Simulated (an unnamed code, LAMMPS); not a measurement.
# A ladder of settings on liquid K(F,Br) at 1100 K (94 atoms), part 2 of 2

One fixed geometry of liquid K(F,Br) at 1100 K (94 atoms) is solved on a ladder of settings. A setting counts as converged where the r.m.s. difference of forces stays under 1 % of the r.m.s. force.

unnamed code; Kohn-Sham DFT, PBE, PAW (set soft_2), plane waves.

The cell: 47 K, 18 F and 29 Br. The starting topology of bonds comes from the classical model. The ion parameters were fitted for water, not for melts. Sampling is at Γ alone, for a cell whose shortest periodic width is 15 Å.

So far. Step 9 (Functional LDA): Forces differ from the reference by 87 meV/Å r.m.s., 29 % of their size; the pressure by -1.7 GPa and the gap by -0.25 eV. Step 10 (With hamiltonian.dispersion = "d4"): Forces differ from the reference by 57 meV/Å r.m.s., 19 % of their size; the pressure by -0.17 GPa. The program warns that the dispersion model switches parameters near this geometry, so part of the change in forces and pressure may be an artefact.

**11. What each setting buys**

Differences are against the plane-wave reference (Kohn-Sham DFT, PBE, PAW (set soft_2), plane waves), whose r.m.s. force component is 0.298 eV/Å. Energies are set beside the reference only for runs with its functional, potentials and electron count. The program adds a Pulay correction for the finite basis to its stress, so pressure follows the cutoff otherwise than in a code without one. Times are for 8 threads of Arm Neoverse N1, shared host. The reference's time includes grids, which some other runs skip.

| run | Δ force, r.m.s. (meV/Å) | share of r.m.s. force (%) | Δ energy (meV/atom) | Δ pressure (GPa) | Δ gap (eV) | cycles | time | host memory (GiB) |
| --- | --- | --- | --- | --- | --- | --- | --- | --- |
| reference | - | - | - | - | - | 10 | 82 s | 4.7 |
| r2SCAN+rVV10 (500 eV) | 30.3 | 10.2 | - | -0.816 | 0.429 | 10 | 6.3 min | 12 |
| spin polarised § | 0.006 | 0.002 | 0 | 0 | 0 | 19 | 1.8 min | 5.5 |
| support functions medium | 0.285 | 0.0959 | -1.66 | 0.0012 | -0.0011 | 21 | 7 min | 8.1 |
| cutoff 500 eV | 0.084 | 0.0282 | -1.07 | 4.0e-4 | 1.0e-4 | 10 | 91 s | 6.0 |
| cutoff 200 eV | 48.0 | 16.1 | 2773 | 0.0105 | 0.0071 | 11 | 29 s | 1.8 |
| functional LDA | 86.6 | 29.1 | - | -1.67 | -0.250 | 10 | 66 s | 4.3 |
| hamiltonian.dispersion = "d4" ‡ | 57.5 | 19.3 | - | -0.169 | 0 | 10 | 73 s | 4.7 |

‡ The program warns that the dispersion model switches parameters near this geometry, so part of these differences may be an artefact. § No starting moments were typed, so this run doesn't test for magnetism.

**12. The reference in detail**

With the settings judged, the reference run is read for its physics.

Length of the force by element:

| element | coordination | atoms | mean length of the force (eV/Å) | spread | least | most |
| --- | --- | --- | --- | --- | --- | --- |
| Br | all | 29 | 0.417 | 0.170 | 0.174 | 0.939 |
| F | all | 18 | 0.480 | 0.172 | 0.218 | 0.845 |
| K | all | 47 | 0.500 | 0.239 | 0.106 | 1.27 |

Intrinsic-atomic-orbital charges by element:

| element | coordination | atoms | mean charge (e) | spread | least | most |
| --- | --- | --- | --- | --- | --- | --- |
| Br | all | 29 | -0.748 | 0.0147 | -0.792 | -0.707 |
| F | all | 18 | -0.880 | 0.0064 | -0.891 | -0.868 |
| K | all | 47 | 0.798 | 0.0245 | 0.745 | 0.875 |

States in the cell by windows of 1 eV, zero at the Fermi level; the larger projections on atomic orbitals stand beside the total:

| from (eV) | to (eV) | total | Br p | F p | K s |
| --- | --- | --- | --- | --- | --- |
| -10 | -4 | 0.0 | 0.0 | 0.0 | 0.0 |
| -4 | -3 | 6.0 | 0.1 | 5.7 | 0.1 |
| -3 | -2 | 47.8 | 14.3 | 31.3 | 1.3 |
| -2 | -1 | 160.6 | 105.3 | 48.9 | 3.8 |
| -1 | 0 | 66.2 | 45.8 | 18.7 | 0.8 |
| 0 | 1 | 1.3 | 1.3 | 0.0 | 0.0 |
| 1 | 2 | 0.0 | 0.0 | 0.0 | 0.0 |
| 2 | 3 | 2.0 | 0.0 | 0.0 | 1.6 |
| 3 | 4 | 13.8 | 0.8 | 0.2 | 10.3 |
| 4 | 5 | 34.6 | 1.5 | 0.4 | 21.4 |

The curve was stored every 0.10 eV, coarse against its broadening of 0.08 eV, so these counts are rough.

With fixed occupations the program's Fermi level is the highest filled level; weight inside the gap is the broadening of levels at its edges.

Between -26 and -10 eV lie 376 more states.

The stored curve holds about 658 of the 752 electrons; the rest, give or take the few that broadening carries across the Fermi level, lie in deeper levels below its range.

The levels nearest the highest filled one (over half full), pooled over k-points and spins:

| level less the highest filled one (eV) | occupation |
| --- | --- |
| -0.499 | 2 |
| -0.481 | 2 |
| -0.417 | 2 |
| -0.398 | 2 |
| -0.326 | 2 |
| 0 | 2 |
| 2.63 | 0 |
| 3.18 | 0 |
| 3.49 | 0 |
| 3.63 | 0 |
| 3.69 | 0 |
| 3.77 | 0 |

Electrostatic potential energy in the ac plane at fractional y = 0.129, with atoms of K and F and Br within 0.2 Å of it. With pseudopotentials it is smooth inside the atoms' cores, unlike the true potential.

Values in eV, 13 rows by 16 columns, each cell a mean:
```
-22   0   4 -15 -34  -3   6   6   5   5   5   5   5   5   3 -11
  3   6  -1   1  -6   3   6   6   6   6   6   6   5   5   4   3
  4   4   5   6   5   6   6   5   5   5   6   3   1   5   5   4
 -1 -23  -6   4   6   6   4   1   1   4   5 -25 -33   2   5   4
  3  -8   0   5   6   6   5   2   3   5   6  -1  -4   4   4   4
  6   6   5   5   5   4   5   4 -27   3   6   6   4  -5 -18   0
  5   6   6   6   5   3   3   5   1   6   6   5   4  -7 -21  -1
  3   4   6   5   4   6   5   5   4   4   5   6   5   4   3   4
  3   0   1   6   6   7 -18  -8   4   4   5   6   6   5   4   5
  3  -3  -4   4   4   4   0   4   5   5  -9  -7   6   5   2  -5
 -1   4   5  -5   3   4   4   5   5   5  -1   0   6   6 -17 -36
  4   5   6 -16  -1   6   4   4   4   4   5   5   5   6   4  -1
-21   0   5   3   0   4   2   3   3   3   4   5   5   5   4 -10
```
Columns run along a (15.5 Å; values clipped at the 3rd and 97th percentile), rows up along c (15.5 Å). Atoms in or near the plane, at fractional coordinates: K at (0.26, 0.95), K at (0.01, 0.99), F at (0.42, 0.33), F at (0.23, 0.14), F at (0.53, 0.56), Br at (0.75, 0.72), Br at (0.95, 0.19).

Valence density in the ac plane at fractional y = 0.129, with atoms of K and F and Br within 0.2 Å of it. It is the smooth field of the valence electrons, not physical close to the nuclei.

Values in units of 1e0 e/Å³, 13 rows by 16 columns, each cell a mean:
```
1.9 0.2 0.1 1.3 3.1 0.3 0.1 0.0 0.0 0.0 0.0 0.0 0.0 0.0 0.0 0.8
0.0 0.2 0.9 0.3 0.5 0.1 0.0 0.0 0.0 0.0 0.0 0.0 0.0 0.0 0.0 0.0
0.0 0.1 0.2 0.0 0.0 0.0 0.0 0.0 0.0 0.0 0.0 0.2 0.3 0.1 0.0 0.0
0.2 1.7 0.5 0.0 0.0 0.1 0.1 0.1 0.1 0.0 0.1 0.8 0.8 0.3 0.0 0.0
0.1 0.7 0.2 0.0 0.0 0.1 0.0 0.1 0.2 0.0 0.0 0.3 0.4 0.1 0.0 0.0
0.1 0.0 0.0 0.0 0.0 0.0 0.0 0.4 5.6 0.5 0.0 0.0 0.0 0.4 1.4 0.2
0.0 0.0 0.0 0.0 0.1 0.0 0.0 0.1 0.6 0.1 0.0 0.0 0.0 0.5 1.7 0.2
0.2 0.0 0.0 0.5 0.6 0.0 0.1 0.1 0.0 0.0 0.0 0.0 0.0 0.0 0.0 0.1
0.0 0.1 0.1 0.1 0.1 0.1 4.3 2.0 0.0 0.0 0.1 0.1 0.0 0.0 0.0 0.0
0.1 0.3 0.4 0.0 0.0 0.0 0.6 0.3 0.0 0.1 0.6 0.6 0.1 0.0 0.3 0.5
0.4 0.0 0.1 1.6 0.5 0.0 0.0 0.0 0.0 0.1 0.4 0.3 0.0 0.1 0.8 0.9
0.1 0.0 0.1 4.0 1.1 0.1 0.2 0.1 0.0 0.0 0.0 0.0 0.0 0.0 0.2 0.4
1.8 0.2 0.0 0.1 0.3 0.1 0.3 0.3 0.1 0.0 0.0 0.0 0.0 0.0 0.0 0.8
```
Columns run along a (15.5 Å), rows up along c (15.5 Å). Atoms in or near the plane, at fractional coordinates: K at (0.26, 0.95), K at (0.01, 0.99), F at (0.42, 0.33), F at (0.23, 0.14), F at (0.53, 0.56), Br at (0.75, 0.72), Br at (0.95, 0.19).

Mean intrinsic-atomic-orbital charges: Br -0.75, F -0.88, K +0.80 e. The largest share in the top eV of filled states is Br p (70 % of the projected weight), and in the lowest eV of empty states K s (85 % of the projected weight).

**13. Distances and neighbours**

Bonds and neighbours are counted at the geometry of the runs.

Density 2.01 g/cm³, 39.52 Å³ an atom.

Pair distribution functions g(r), in bins of 0.2 Å:

| r (Å) | total | K-K | K-Br | K-F | Br-Br | Br-F | F-F |
| --- | --- | --- | --- | --- | --- | --- | --- |
| 2.30 | 0.06 | 0.00 | 0.00 | 0.32 | 0.00 | 0.00 | 0.00 |
| 2.50 | 0.85 | 0.00 | 0.00 | 4.45 | 0.00 | 0.00 | 0.00 |
| 2.70 | 0.87 | 0.00 | 0.00 | 4.54 | 0.00 | 0.00 | 0.00 |
| 2.90 | 1.23 | 0.00 | 0.75 | 5.22 | 0.00 | 0.00 | 0.00 |
| 3.10 | 1.73 | 0.00 | 4.02 | 2.21 | 0.00 | 0.00 | 1.93 |
| 3.30 | 1.57 | 0.36 | 4.50 | 0.33 | 0.00 | 0.00 | 0.85 |
| 3.50 | 1.20 | 0.75 | 2.14 | 1.15 | 0.00 | 0.23 | 2.92 |
| 3.70 | 1.06 | 1.27 | 1.44 | 0.25 | 0.76 | 1.27 | 0.68 |
| 3.90 | 0.81 | 1.92 | 0.35 | 0.12 | 0.70 | 0.74 | 1.16 |
| 4.10 | 0.93 | 1.52 | 0.58 | 0.53 | 0.81 | 0.84 | 2.70 |
| 4.30 | 1.34 | 1.67 | 0.53 | 0.38 | 2.49 | 2.77 | 3.48 |
| 4.50 | 0.94 | 0.86 | 0.49 | 0.43 | 1.39 | 2.36 | 2.27 |
| 4.70 | 0.84 | 1.14 | 0.44 | 0.79 | 0.96 | 1.04 | 1.64 |
| 4.90 | 0.89 | 1.56 | 0.41 | 0.59 | 1.17 | 0.94 | 1.14 |
| 5.10 | 0.90 | 1.29 | 0.58 | 0.53 | 1.37 | 1.20 | 0.70 |
| 5.30 | 1.12 | 1.23 | 0.66 | 1.13 | 1.39 | 1.81 | 1.30 |
| 5.50 | 0.85 | 0.89 | 0.64 | 0.81 | 1.27 | 0.84 | 1.52 |
| 5.70 | 1.04 | 1.19 | 0.73 | 1.02 | 1.64 | 1.23 | 0.56 |
| 5.90 | 1.09 | 0.96 | 0.91 | 1.55 | 1.01 | 1.22 | 0.78 |
| 6.10 | 1.05 | 0.75 | 1.25 | 1.59 | 1.03 | 0.61 | 0.00 |
| 6.30 | 0.99 | 0.84 | 1.36 | 0.97 | 1.33 | 0.35 | 0.23 |
| 6.50 | 1.06 | 1.04 | 1.23 | 1.23 | 0.91 | 0.60 | 0.65 |
| 6.70 | 0.94 | 0.66 | 1.21 | 1.24 | 0.70 | 0.63 | 0.81 |
| 6.90 | 0.98 | 0.93 | 1.34 | 1.14 | 0.22 | 0.53 | 0.95 |
| 7.10 | 0.97 | 0.77 | 1.18 | 1.32 | 1.04 | 0.51 | 0.18 |
| 7.30 | 1.04 | 0.98 | 1.20 | 1.08 | 0.59 | 1.01 | 1.02 |
| 7.50 | 1.06 | 0.97 | 1.06 | 1.21 | 1.00 | 0.91 | 1.61 |

Bonds by pair of elements; cutoffs follow the first minimum of g(r), held within bounds set by covalent radii, and pairs that aren't listed don't count as bonded:

| pair A-B | cutoff (Å) | bonds | mean length (Å) | spread (Å) | shortest (Å) | B about A | A about B |
| --- | --- | --- | --- | --- | --- | --- | --- |
| K-Br | 3.93 | 132 | 3.33 | 0.224 | 2.90 | 2.81 | 4.55 |
| K-F | 3.33 | 75 | 2.80 | 0.22 | 2.35 | 1.60 | 4.17 |

The cutoff for K-F falls short of the minimum of g(r), so counts run low and odd coordinations can be artefacts.

How many atoms have how many bonded neighbours:

| element | mean | 2 | 3 | 4 | 5 | 6 | 7 |
| --- | --- | --- | --- | --- | --- | --- | --- |
| Br | 4.55 | 1 | 1 | 13 | 10 | 3 | 1 |
| F | 4.17 | 0 | 2 | 11 | 5 | 0 | 0 |
| K | 4.40 | 0 | 5 | 23 | 14 | 5 | 0 |

Bond angles, per cent of each kind in bins of 5°:

| angle (°) | K-Br-K | Br-K-F | Br-K-Br | K-F-K | F-K-F |
| --- | --- | --- | --- | --- | --- |
| 55–60 | 2.0 | 0.0 | 0.0 | 0.0 | 0.0 |
| 60–65 | 1.2 | 1.7 | 0.0 | 0.0 | 5.9 |
| 65–70 | 7.3 | 1.1 | 4.9 | 0.0 | 5.9 |
| 70–75 | 6.5 | 3.5 | 5.6 | 4.1 | 2.0 |
| 75–80 | 7.7 | 4.6 | 7.7 | 7.4 | 9.8 |
| 80–85 | 8.5 | 9.2 | 8.4 | 9.8 | 3.9 |
| 85–90 | 3.6 | 12.1 | 11.2 | 7.4 | 5.9 |
| 90–95 | 7.7 | 11.5 | 8.4 | 9.8 | 9.8 |
| 95–100 | 8.1 | 6.3 | 7.7 | 11.5 | 7.8 |
| 100–105 | 5.7 | 6.9 | 7.0 | 6.6 | 9.8 |
| 105–110 | 5.2 | 5.2 | 4.2 | 4.9 | 7.8 |
| 110–115 | 4.8 | 1.7 | 3.5 | 3.3 | 5.9 |
| 115–120 | 4.0 | 4.6 | 2.8 | 3.3 | 5.9 |
| 120–125 | 4.8 | 6.9 | 2.1 | 4.9 | 3.9 |
| 125–130 | 1.6 | 2.3 | 4.2 | 6.6 | 2.0 |
| 130–135 | 2.4 | 2.3 | 1.4 | 5.7 | 2.0 |
| 135–140 | 3.6 | 2.9 | 4.2 | 3.3 | 0.0 |
| 140–145 | 2.8 | 4.0 | 1.4 | 1.6 | 2.0 |
| 145–150 | 1.6 | 2.9 | 4.9 | 3.3 | 2.0 |
| 150–155 | 2.8 | 2.9 | 2.8 | 1.6 | 0.0 |
| 155–160 | 3.6 | 3.5 | 2.1 | 2.5 | 0.0 |
| 160–165 | 2.4 | 0.0 | 3.5 | 0.8 | 0.0 |
| 165–170 | 0.8 | 2.3 | 0.7 | 0.0 | 5.9 |
| 170–175 | 0.8 | 1.1 | 0.7 | 0.8 | 2.0 |
| 175–180 | 0.4 | 0.6 | 0.7 | 0.8 | 0.0 |

Bond angles (no mean is given where the spread exceeds 20°):

| angle | count | mean (°) | spread (°) |
| --- | --- | --- | --- |
| K-Br-K | 248 | - | - |
| Br-K-F | 174 | - | - |
| Br-K-Br | 143 | - | - |
| K-F-K | 122 | - | - |
| F-K-F | 51 | - | - |

Bond length by coordination (bonds to H left out):

| element | coordination | atoms | mean bond length (Å) |
| --- | --- | --- | --- |
| Br | 2 | 1 | 3.41 |
| Br | 3 | 1 | 3.11 |
| Br | 4 | 13 | 3.34 |
| Br | 5 | 10 | 3.30 |
| Br | 6 | 3 | 3.44 |
| Br | 7 | 1 | 3.31 |
| F | 3 | 2 | 2.64 |
| F | 4 | 11 | 2.80 |
| F | 5 | 5 | 2.83 |
| K | 3 | 5 | 3.08 |
| K | 4 | 23 | 3.12 |
| K | 5 | 14 | 3.17 |
| K | 6 | 5 | 3.17 |

A closer look about K26, whose charge lies farthest from its element's mean: 8 atoms, nearest first, numbered in the order of the input, with positions taken from that point.

| atom | x | y | z | distance (Å) | bonds | intrinsic-atomic-orbital charge (e) | Fx | Fy | Fz (eV/Å) |
| --- | --- | --- | --- | --- | --- | --- | --- | --- | --- |
| K26 | 0.00 | 0.00 | 0.00 | 0.00 | 3 | 0.88 | 0.14 | -0.22 | -0.69 |
| F49 | -1.23 | -1.90 | -0.93 | 2.45 | 3 | -0.89 | -0.10 | -0.20 | 0.26 |
| F51 | -0.84 | 1.07 | 2.08 | 2.48 | 4 | -0.88 | 0.02 | 0.38 | 0.06 |
| F48 | 1.10 | 1.89 | -1.76 | 2.80 | 4 | -0.87 | -0.41 | 0.09 | -0.01 |
| K33 | -0.07 | 3.38 | 0.78 | 3.47 | 4 | 0.81 | -0.17 | -0.40 | -0.12 |
| F59 | 2.19 | -2.13 | -1.64 | 3.47 | 3 | -0.87 | 0.18 | -0.38 | 0.34 |
| F64 | -2.41 | 2.44 | -1.56 | 3.77 | 4 | -0.88 | -0.13 | 0.22 | 0.16 |
| K29 | -1.84 | 0.77 | -3.49 | 4.02 | 4 | 0.82 | 0.04 | 0.05 | 0.21 |

The column of bonds counts only the pairs K-Br within 3.93 Å, K-F within 3.33 Å; other neighbours, such as metal atoms beside each other in a compound, aren't counted, and periodic images can show an atom twice.

**14. Outcome**

| Property | Result |
| --- | --- |
| free energy per atom | -1783.7111 eV/atom |
| pressure | -0.4399 GPa |
| r.m.s. force component | 0.2977 eV/Å |
| gap (highest filled to lowest empty level) | 2.627 eV |
| wall time of the 8 DFT runs | 21 min |

**Reading.** Tightening the reference moves its forces by 0.028 % with a cutoff of 500 eV, within the tolerance. No finished run tests a denser k-mesh on its own, so convergence there is open. Of the other numerical variants, support functions medium (0.096 %) stays within 1 % of the reference; cutoff 200 eV (16 %) lies over 1 %. Hamiltonian.dispersion = "d4" (19 %) is in doubt, since the dispersion model switches parameters near this geometry. Among the changes of functional, dispersion, potentials or spin set against this reference that can be judged, functional LDA moves the forces most, by 87 meV/Å r.m.s. (29 %). Left aside here: spin polarised (0.006 meV/Å) and hamiltonian.dispersion = "d4" (57 meV/Å). At 94 atoms the run with support functions medium takes roughly 5.2 times the time of plane waves (whose run also made extra analyses, so the like-for-like ratio is larger), in 21 SCF cycles against 10. In energy the support functions at preset levels lie below plane waves at 420 eV. Their grid holds more waves than that cutoff, so part of the difference is likely the reference's own basis error.

The highest filled and lowest empty levels differ by 2.63 eV (at Γ alone); a semilocal functional tends to put such gaps too low. In a disordered cell it changes from sample to sample and from frame to frame.

**Limits.** The force components of 0.30 eV/Å r.m.s. come partly from thermal motion and partly from the difference between the classical potential and DFT. The pressure of a single frame lacks the kinetic term.

[Logs are printed without paths, hosts, clocks, repeated set-up lines and the standing remarks that a program may print on its own settings, such as how far it seeks lower states.]

[Hosts, paths, dates, database ids (printed as entryN), source tags and the programs' standing remarks are cut or masked in the printed files.]
